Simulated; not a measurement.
**Stretching the linear Cr chain**

The cell holds 1 atom: 1 Cr. Its edges and angles: a = 7.500 Å, b = 7.500 Å, c = 2.777 Å, α = 90.0°, β = 90.0°, γ = 90.0°. Vacuum lies along a and b. The structure's axis is c.

```xyz
1
Lattice="7.5000 0.0000 0.0000 0.0000 7.5000 0.0000 0.0000 0.0000 2.7769" Properties=species:S:1:pos:R:3
Cr    3.7500    3.7500    0.0000
```

| Property | Result |
| --- | --- |
| method | DFT PBE, plane waves, PAW; relaxation of a chain's period (and 2 further levels or steps) |
| program | unnamed code |
| settings of one run | cutoff 420 eV, 1×1×31 k-mesh, Fermi-Dirac occupations, smearing width 0.05 eV, collinear spin, starting moments 5 μB |
| cost | 11 runs, 3.2 min in all on 4 threads of Arm Neoverse V1, shared host (the runs of this entry) |
| notes | The run is spin-polarised, with a total moment of 5.08 μB a cell (absolute 5.08). Values taken over the cell’s volume include its vacuum. No search over magnetic orders was made; another may lie lower. For the perfect chain only parallel moments were started; its antiparallel and spiral orders were not tested. The lead’s cell of one atom keeps the chain straight and evenly spaced; a zigzag or dimerised form may lie lower. |
| relaxed cell length | 2.777 Å |
| conductance at period × 0.88 | 2.00 G₀ |
| conductance at period × 1.0 | 1.95 G₀ |
| conductance at period × 1.13 | 1.57 G₀ |
| conductance at period × 1.3 | 1.01 G₀ |
| absolute moment at period × 0.88 | 5.04 μB |
| absolute moment at period × 1.0 | 5.09 μB |
| absolute moment at period × 1.3 | 5.41 μB |

The moment is 5.04 μB at the shortest period and 5.41 μB at the longest, as longer bonds narrow the bands. The conductance goes from 2.00 G₀ at the shortest period to 1.01 G₀ at the longest, while the magnetic state changes too.

[Logs are printed without paths, hosts, clocks, repeated set-up lines and the standing remarks that a program may print on its own settings, such as how far it seeks lower states.]

[Hosts, paths, dates, database ids (printed as entryN), source tags and the programs' standing remarks are cut or masked in the printed files.]
